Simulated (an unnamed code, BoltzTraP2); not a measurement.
## Band extrema and thermoelectric coefficients of Cu3SeBr (invented, started as antiperovskite)

How do electrons and holes move in Cu3SeBr (invented, started as antiperovskite)? Find the band edges, their curvature and the transport coefficients against doping.

Main program and level: unnamed code; DFT LDA, scalar-relativistic, plane waves, PAW.

**1. Starting point**

It takes space group Pm-3m (No. 221, cubic). The conventional cell has a = 5.500 Å, b = 5.500 Å, c = 5.500 Å, α = 90.00°, β = 90.00°, γ = 90.00°. Nearest to Br lie 12 Cu at 3.89 Å. Nearest to Se lie 6 Cu at 2.75 Å. Nearest to Cu lie 2 Se at 2.75 Å. Farther neighbours and most contacts between anions are not listed.

As a file:

```cif
data_structure
_symmetry_space_group_name_H-M 'Pm-3m'
_symmetry_Int_Tables_number 221
_cell_length_a 5.5000
_cell_length_b 5.5000
_cell_length_c 5.5000
_cell_angle_alpha 90.000
_cell_angle_beta 90.000
_cell_angle_gamma 90.000
_cell_volume 166.38
loop_
_atom_site_label
_atom_site_type_symbol
_atom_site_symmetry_multiplicity
_atom_site_Wyckoff_symbol
_atom_site_fract_x
_atom_site_fract_y
_atom_site_fract_z
_atom_site_occupancy
Br1 Br 1 a 0.00000 0.00000 0.00000 1
Se1 Se 1 b 0.50000 0.50000 0.50000 1
Cu1 Cu 3 c 0.50000 0.50000 0.00000 1
```

**2. A first look on a coarse mesh**

A coarse mesh with broad smearing shows cheaply whether there is a gap and how far the cell is from rest. The later settings follow from it.

Contents of input.yaml:

```yaml
crystal:
  lattice:
    - [5.5, 0.0, 0.0]
    - [0.0, 5.5, 0.0]
    - [0.0, 0.0, 5.5]
  atoms:
    - { symbol: Br, position: [0.0, 0.0, 0.0] }
    - { symbol: Se, position: [0.5, 0.5, 0.5] }
    - { symbol: Cu, position: [0.5, 0.5, 0.0] }
    - { symbol: Cu, position: [0.5, 0.0, 0.5] }
    - { symbol: Cu, position: [0.0, 0.5, 0.5] }
kpoints:
  mp_grid: { grid: [4, 4, 4] }
hamiltonian:
  xc: lda
scf:
  occupations: { method: gaussian, width: 0.1 }
output:
  forces: true
  stress: true
  eigenvalues: true
```

Run with:

```bash
$ dft run input.yaml --threads 4 --pin off --max-ram 9216MiB --backend cpu --events-out ev --progress --plain --runs-dir out
```

Numbers of over 12 decimals in the logs are rounded to 6 here.

The program printed:

```text
Engine: dft, x86_64-unknown-linux-gnu
Pseudopotentials: kind: paw
Pseudopotential: Br, paw, valence charge 7, recommended cutoff 420 eV (normal), Br.paw
Pseudopotential: Se, paw, valence charge 16, recommended cutoff 420 eV (normal), Se.paw
Pseudopotential: Cu, paw, valence charge 19, recommended cutoff 420 eV (normal), Cu.paw
Functional definition: SPW92
  exchange = slater_x
  correlation = pw_c
Crystal: 5 atoms, lattice volume = 166.375 Å³
Basis set: ecut = 420 eV, 3239 PW (Γ)
Bands: 48, of which v1, the nominal top of the filled ones, is band 40 counted from 1 (39 counted from 0)
Symmetry: 48 space group operations
Space group: Pm-3m (ITA 221), of the structure as read, at distance tolerance 5.5e-5 Å
k-points: 10 of 64
Non-local potential: Br, projectors of the file, l = 0: 2, l = 1: 2, l = 2: 2
Non-local potential: Se, projectors of the file, l = 0: 2, l = 1: 2, l = 2: 3, l = 3: 1
Non-local potential: Cu, projectors of the file, l = 0: 3, l = 1: 2, l = 2: 3, l = 3: 1
PAW form: soft (Blöchl's): semilocal exchange-correlation on the pseudo side does not see the compensation charge
PAW frozen core: Br, regenerated for the run's functional, and the local potential with it (the file was generated under x = pbe(κ = 0.804, μ = 0.219515), c = pbe(β = 0.066725))
PAW frozen core: Se, regenerated for the run's functional, and the local potential with it (the file was generated under x = pbe(κ = 0.804, μ = 0.219515), c = pbe(β = 0.066725))
PAW frozen core: Cu, regenerated for the run's functional, and the local potential with it (the file was generated under x = pbe(κ = 0.804, μ = 0.219515), c = pbe(β = 0.066725))
PAW one-centre angular grid: Br, 110 points (default); XC on 64 Gauss nodes
PAW one-centre angular grid: Se, 590 points (default); XC on 64 Gauss nodes
PAW one-centre angular grid: Cu, 590 points (default); XC on 64 Gauss nodes
Initial density: superposition of atomic densities (neutral atoms: chi_scale 0, normalization atom), corrected by the library's trained network
Initial wavefunctions: pseudopotential atomic-orbital guess
Functional: x = slater, c = lda
SCF iter   1: F=—  HF=-27738.626384 eV  |F-HF|=—  |Δ(HF+E_count)|=         —  Δρ=9.13e-3  dr2=1.19e-1  ethr=1.77e-3  ⟨swp⟩=7.0  Hψ=1895  notcnv=0  defer=1
preconditioner: auto → Resta (q_TF=auto, 2.415 Å⁻¹)  ε∞=10.8  [insulator: Δε(μ)=0.624 eV  Ē_g=6.222 eV  σ=0.100 eV  W_gap=0.87  n_scr=32 (ndim 8)  ℏωp=19.5 eV  f_vac=0.197  D(μ)=0.82/eV (n_scr^D=0)  ε∞_Penn≈10.8]
SCF iter   2: F=—  HF=-27738.604762 eV  |F-HF|=—  |Δ(HF+E_count)|=   2.16e-2  Δρ=4.42e-3  dr2=4.67e-2  ethr=1.49e-4  ⟨swp⟩=2.1  Hψ=828  notcnv=0  defer=7
SCF iter   3: F=—  HF=-27738.595693 eV  |F-HF|=—  |Δ(HF+E_count)|=   9.07e-3  Δρ=3.96e-3  dr2=1.60e-2  ethr=5.84e-5  ⟨swp⟩=2.0  Hψ=659  notcnv=0  defer=6
automatic band count: iteration 3 solves 47 bands in place of 48: the levels show a gap, and the empty bands left out lie too high to hold charge; the band table lists the bands solved (type scf.n_extra_bands for more)
SCF iter   4: F=—  HF=-27738.591952 eV  |F-HF|=—  |Δ(HF+E_count)|=   3.74e-3  Δρ=1.52e-3  dr2=3.06e-3  ethr=2.00e-5  ⟨swp⟩=2.4  Hψ=712  notcnv=0  defer=6
SCF iter   5: F=—  HF=-27738.591150 eV  |F-HF|=—  |Δ(HF+E_count)|=   8.02e-4  Δρ=3.30e-4  dr2=2.29e-4  ethr=3.82e-6  ⟨swp⟩=2.4  Hψ=699  notcnv=0  defer=6
SCF iter   6: F=—  HF=-27738.591111 eV  |F-HF|=—  |Δ(HF+E_count)|=   3.90e-5  Δρ=1.01e-4  dr2=2.29e-5  ethr=2.86e-7  ⟨swp⟩=2.5  Hψ=729  notcnv=0  defer=6
SCF iter   7: F=—  HF=-27738.591106 eV  |F-HF|=—  |Δ(HF+E_count)|=   4.41e-6  Δρ=2.59e-5  dr2=1.11e-6  ethr=2.87e-8  ⟨swp⟩=2.0  Hψ=598  notcnv=0  defer=6
SCF iter   8: F=—  HF=-27738.591107 eV  |F-HF|=—  |Δ(HF+E_count)|=   7.66e-7  Δρ=1.48e-5  dr2=3.04e-7  ethr=1.39e-9  ⟨swp⟩=2.1  Hψ=696  notcnv=0  defer=6
SCF iter   9: F=-27738.591107 eV  HF=-27738.591107 eV  |F-HF|=2.50e-9  |Δ(HF+E_count)|=   7.11e-8  Δρ=1.89e-6  dr2=8.94e-9  ethr=1.25e-10  ⟨swp⟩=8.4  Hψ=1781  notcnv=0
SCF 1 converged in 9 iterations: F = -27738.591107 eV  dr2 = 8.94e-9
  greatest PAW one-centre occupation: 1.000 electrons in one spin orbital (limit 2), on the Cu atom at site 3 (counted from 0), in its partial waves of l = 1
SCF converged after 9 iterations
Free energy (F): -27738.591107 eV
Harris-Foulkes:  -27738.591107 eV  (|F-HF|=2.50e-9)
Internal energy: -27738.586879 eV  (E = F + TS)
E sigma→0 (E₀):  -27738.588993 eV
Entropy (-TS):   -0.004228 eV (-0.846 meV/atom)
Fermi energy:    2.347211 eV
--- Per-component energies (eV) ---
  E_band       = -2260.909406
  E_kinetic    = 1141.968897
  E_local      = -22247.003973  (includes V_loc(G=0)·N_el)
  E_nonlocal   = 728.371738
  E_hartree    = 9949.594528
  E_xc         = -610.645536
  E_vxc        = -522.092194  (∫ρ·V_xc dr)
  E_paw        = -8824.927924  (= ΣΔE_a)
  E_vpaw       = -1261.350729  (= ΣTr[D̂ρ^β])
  E_aug_tail   = 0.000119  (compensation charges beyond the density's cutoff)
  E_ewald      = -7879.717582
  E_core_change = 3.772854  (= ΣΔE_core)
  E_smearing   = -0.004228  (= −TS)
  E_closure    = 0.000000  (closes the sum)
  Σ components = -27738.591107   (vs F -27738.591107, Δ=0.00e0)
--- Forces (eV/Å), atoms counted from 1 ---
  atom   1  Br    -0.00000000     0.00000000     0.00000000
  atom   2  Se     0.00000000    -0.00000000     0.00000000
  atom   3  Cu     0.00000000     0.00000000     0.00000000
  atom   4  Cu     0.00000000    -0.00000000    -0.00000000
  atom   5  Cu     0.00000000    -0.00000000     0.00000000
  max |Σ_I F_I| component: 7.04e-28 eV/Å
--- Stress (GPa, compression-positive) ---
      -10.665818       0.000000       0.000000
        0.000000     -10.665818       0.000000
        0.000000       0.000000     -10.665818
  P = ⅓ Tr σ = -10.6658 GPa (-106.658 kbar)
--- Band table (eV; the first three rows and the last of 10) ---
  k-point 0: bands = [... 36 lower, 1.6694, 1.6694, 1.6694, 1.7273, 2.1994, 3.5881, 3.5881, 8.7244, ... 3 higher]
  k-point 1: bands = [... 36 lower, 1.7053, 1.7103, 1.7832, 1.7832, 3.0369, 3.6643, 4.4590, 8.0198, ... 3 higher]
  k-point 2: bands = [... 36 lower, 1.7569, 1.7569, 1.8688, 1.8688, 3.5629, 3.7540, 5.7305, 7.3644, ... 3 higher]
  k-point 9: bands = [... 36 lower, 1.6932, 2.0436, 2.0436, 2.0436, 6.2027, 6.2027, 6.2027, 6.2964, ... 3 higher]
```

Wall time 0.8 s (4 threads of AMD EPYC 9R45, shared host); peak memory 0.54 GiB; 2.5 s of CPU time.

The column dr2 measures how far the density is from self-consistency, as an energy; F and HF (Harris–Foulkes) agree once it is small.

Numbers from this step:

```
free energy                  : -27738.5911 eV
energy at zero smearing      : -27738.5890 eV
smearing term TS             : 0.004228 eV
pressure                     : -10.67 GPa
energy per atom              : -5547.7178 eV
volume per atom              : 33.28 Å³
gap on the ground-state mesh : 0 eV
```

The cell starts stretched (-10.7 GPa), and the mesh shows no gap.

**3. Rough relaxation**

The start is far from rest, so a rough relaxation on the coarse mesh comes first.

Edit input.yaml of step 2 so:

```diff
@@ -21 +21,6 @@
   eigenvalues: true
+relax:
+  adjacent_minimum: "off"
+  f_tol: 0.05
+  max_steps: 80
+  cell: { stress_tol: 0.5 }
```

The program printed:

```text
[...]
Crystal: 5 atoms, lattice volume = 166.375 Å³
Basis set: ecut = 420 eV, 3239 PW (Γ)
Bands: 48, of which v1, the nominal top of the filled ones, is band 40 counted from 1 (39 counted from 0)
Symmetry: 48 space group operations
[...]
k-points: 10 of 64
[...]
SCF iter   1: F=—  HF=-27738.626384 eV  |F-HF|=—  |Δ(HF+E_count)|=         —  Δρ=9.13e-3  dr2=1.19e-1  ethr=1.77e-3  ⟨swp⟩=7.0  Hψ=1895  notcnv=0  defer=1
[...]
SCF iter   9: F=-27738.591107 eV  HF=-27738.591107 eV  |F-HF|=2.57e-9  |Δ(HF+E_count)|=   6.96e-8  Δρ=1.89e-6  dr2=8.88e-9  ethr=1.25e-10  ⟨swp⟩=9.2  Hψ=1882  notcnv=0
SCF 1 converged in 9 iterations: F = -27738.591107 eV  dr2 = 8.88e-9
[...]
relax step   1: F+E_penalty+E_count = -27738.59110709 eV  Δ(F+E_penalty+E_count) = +0.000e0 eV  max|allowed force component| = 6.579e-29 eV/Å  Δτ_max = 0.0000 Å  P = -10.666 GPa  Ω = 166.375 Å³  (9 SCF iters, dr2 threshold 1.00e-7 eV, accepted)
Crystal: 5 atoms, lattice volume = 143.210 Å³
Basis set: ecut = 420 eV, 2801 PW (Γ)
[...]
iter 1 solved again at ethr=5.61e-5 eV; its pass at ethr=3.10e-3 eV (dr2=4.49e-2 eV) is discarded
[...]
SCF iter   9: F=-27740.213108 eV  HF=-27740.213108 eV  |F-HF|=2.71e-9  |Δ(HF+E_count)|=   4.34e-8  Δρ=3.17e-6  dr2=1.57e-8  ethr=6.25e-10  ⟨swp⟩=4.4  Hψ=1559  notcnv=0
SCF 2 converged in 9 iterations: F = -27740.213108 eV  dr2 = 1.57e-8
[...]
relax step   2: F+E_penalty+E_count = -27740.21310817 eV  Δ(F+E_penalty+E_count) = -1.622e0 eV  max|allowed force component| = 1.244e-28 eV/Å  Δτ_max = 0.0000 Å  P = -11.579 GPa  Ω = 143.210 Å³  energy of the carried Pulay correction = +5.159e-3 eV  (9 SCF iters, dr2 threshold 5.00e-7 eV, accepted)
Crystal: 5 atoms, lattice volume = 122.301 Å³
Basis set: ecut = 420 eV, 2373 PW (Γ)
[...]
SCF iter   8: F=-27741.718407 eV  HF=-27741.718407 eV  |F-HF|=5.94e-8  |Δ(HF+E_count)|=   5.96e-7  Δρ=1.41e-5  dr2=1.42e-7  ethr=6.25e-10  ⟨swp⟩=7.1  Hψ=2097  notcnv=0
SCF 3 converged in 8 iterations: F = -27741.718407 eV  dr2 = 1.42e-7
[...]
relax step   3: F+E_penalty+E_count = -27741.71840695 eV  Δ(F+E_penalty+E_count) = -1.505e0 eV  max|allowed force component| = 2.396e-29 eV/Å  Δτ_max = 0.0000 Å  P = -11.018 GPa  Ω = 122.301 Å³  energy of the carried Pulay correction = +1.053e-2 eV  (8 SCF iters, dr2 threshold 5.00e-7 eV, accepted)
[...]
relax step   4: F+E_penalty+E_count = -27742.82589033 eV  Δ(F+E_penalty+E_count) = -1.107e0 eV  max|allowed force component| = 3.944e-29 eV/Å  Δτ_max = 0.0000 Å  P = -6.847 GPa  Ω = 103.533 Å³  energy of the carried Pulay correction = +1.606e-2 eV  (8 SCF iters, dr2 threshold 5.00e-7 eV, accepted)
[...]
relax step   5: F+E_penalty+E_count = -27743.02460170 eV  Δ(F+E_penalty+E_count) = -1.987e-1 eV  max|allowed force component| = 1.707e-29 eV/Å  Δτ_max = 0.0000 Å  P = +5.225 GPa  Ω = 86.970 Å³  energy of the carried Pulay correction = +2.160e-2 eV  (8 SCF iters, dr2 threshold 5.00e-7 eV, accepted)
[...]
relax step   6: F+E_penalty+E_count = -27743.10210887 eV  Δ(F+E_penalty+E_count) = -7.751e-2 eV  max|allowed force component| = 2.276e-29 eV/Å  Δτ_max = 0.0000 Å  P = -0.321 GPa  Ω = 92.533 Å³  energy of the carried Pulay correction = +1.967e-2 eV  (8 SCF iters, dr2 threshold 5.00e-7 eV, accepted)
[...]
SCF iter   6: F=-27743.092500 eV  HF=-27743.092500 eV  |F-HF|=2.47e-9  |Δ(HF+E_count)|=   1.28e-7  Δρ=4.52e-6  dr2=3.04e-9  ethr=6.25e-12  ⟨swp⟩=4.1  Hψ=2153  notcnv=0
SCF 7 converged in 6 iterations: F = -27743.092500 eV  dr2 = 3.04e-9
relax step   7: F+E_penalty+E_count = -27743.09249959 eV  Δ(F+E_penalty+E_count) = +9.609e-3 eV  max|allowed force component| = 3.794e-29 eV/Å  Δτ_max = 0.0000 Å  P = -0.361 GPa  Ω = 92.533 Å³  stress off target by 3.61e-1 GPa  SCF on the basis re-selected at this cell (its energy is not comparable with the rows above)  (6 SCF iters)
basis re-selected at this cell: Δ(F+E_penalty+E_count) = +9.609e-3 eV, ΔP = -0.041 GPa vs the last step (what re-selecting the basis moved, of the pressure what is left beyond the Pulay correction that the steps carried, after the strain that the cell walked since its last selection, with what the two solves' SCF thresholds leave and, on support functions, any second-order correction that the steps lacked; it is no measure of the basis error at this ecutwfc). The dense FFT grid was sized anew with the basis: this SCF ran on 32×32×32 points, the steps before it on 40×40×40, so part of this shift can come from that change (see relax.cell in the input reference). [rest of the remark cut]
SCF converged after 6 iterations
Free energy (F): -27743.092500 eV
[...]
Internal energy: -27743.092500 eV  (E = F + TS)
E sigma→0 (E₀):  -27743.092500 eV
Fermi energy:    9.914361 eV
[...]
--- Stress (GPa, compression-positive) ---
       -0.361348       0.000000       0.000000
        0.000000      -0.361348       0.000000
        0.000000       0.000000      -0.361348
  P = ⅓ Tr σ = -0.3613 GPa (-3.613 kbar)
--- Band table (eV; the first three rows and the last of 10) ---
  k-point 0: bands = [... 36 lower, 7.7945, 7.7945, 7.7945, 7.9852, 10.6970, 10.9611, 10.9611, 17.2520, ... 4 higher]
  k-point 1: bands = [... 36 lower, 7.9134, 8.1182, 8.1182, 8.1841, 11.1700, 11.6226, 12.5867, 15.1321, ... 4 higher]
  k-point 2: bands = [... 36 lower, 8.0867, 8.3166, 8.3166, 8.3461, 11.5133, 12.5732, 13.8387, 14.8234, ... 4 higher]
  k-point 9: bands = [... 36 lower, 7.8753, 8.6962, 8.6962, 8.6962, 13.7574, 13.7574, 13.7574, 16.2300, ... 4 higher]
--- Relaxed structure (6 steps of the walk, 6 accepted, 1 SCFs on fresh bases) ---
  F+E_penalty+E_count = -27743.09249959 eV   max|allowed force component| = 3.794e-29 eV/Å   (the final SCF, on the basis selected at the relaxed cell)
  cell:  # Å, volume = 92.5335 Å³
    - [4.523066, 0, 0]
    - [0, 4.523066, 0]
    - [0, 0, 4.523066]
  atoms:
    - { symbol: Br, position: [0, 0, 0] }
    - { symbol: Se, position: [0.5, 0.5, 0.5] }
    - { symbol: Cu, position: [0.5, 0.5, 0] }
    - { symbol: Cu, position: [0.5, 0, 0.5] }
    - { symbol: Cu, position: [0, 0.5, 0.5] }
```

Wall time 3.9 s (4 threads); peak memory 0.57 GiB; 13 s of CPU time.

The steps of the relaxation:

```csv
step,energy less that of the first step (eV),largest force component (eV/Å),pressure (GPa),volume (Å³)
1,0.0000,0.0000,-10.67,166.38
2,-1.6220,0.0000,-11.58,143.21
3,-3.1273,0.0000,-11.02,122.30
4,-4.2348,0.0000,-6.85,103.53
5,-4.4335,0.0000,5.23,86.97
6,-4.5110,0.0000,-0.32,92.53
7*,-4.5014,0.0000,-0.36,92.53
```

Relaxation steps marked * repeat the geometry before them on a plane-wave basis chosen anew for their cell, so energy and pressure can jump there.

The run keeps the 48 symmetry operations that it works with, so distortions that break them were not tested.

```csv
cell as run,before,after,change
a (Å),5.500,4.523,-17.8 %
b (Å),5.500,4.523,-17.8 %
c (Å),5.500,4.523,-17.8 %
volume (Å³/atom),33.28,18.51,-44.4 %
```

Final coordinates:

```cif
data_structure
_symmetry_space_group_name_H-M 'P 1'
_symmetry_Int_Tables_number 1
_cell_length_a 4.5231
_cell_length_b 4.5231
_cell_length_c 4.5231
_cell_angle_alpha 90.000
_cell_angle_beta 90.000
_cell_angle_gamma 90.000
_cell_volume 92.53
loop_
_atom_site_label
_atom_site_type_symbol
_atom_site_fract_x
_atom_site_fract_y
_atom_site_fract_z
_atom_site_occupancy
Br1 Br 0.00000 0.00000 0.00000 1
Se2 Se 0.50000 0.50000 0.50000 1
Cu3 Cu 0.50000 0.50000 0.00000 1
Cu4 Cu 0.50000 0.00000 0.50000 1
Cu5 Cu 0.00000 0.50000 0.50000 1
```

Numbers from this step:

| Item | Value |
| --- | --- |
| free energy | -27743.0925 eV |
| pressure | -0.3613 GPa |
| energy per atom | -5548.6185 eV |
| volume per atom | 18.51 Å³ |
| VBM k | 0, -0.5, -0.5 |
| CBM k | 0, -0.5, -0.5 |
| gap on the ground-state mesh | 1.055 eV |
| direct gap on the ground-state mesh | 1.055 eV |

The relaxation ends with a pressure of -0.36 GPa.

(Continued in part 2 of 3.)

[Launcher and loader lines and one remark on files are left out of these logs.]

[Logs are printed without paths, hosts, clocks, repeated set-up lines and the standing remarks that a program may print on its own settings, such as how far it seeks lower states.]

[Hosts, paths, dates, database ids (printed as entryN), source tags and the programs' standing remarks are cut or masked in the printed files.]
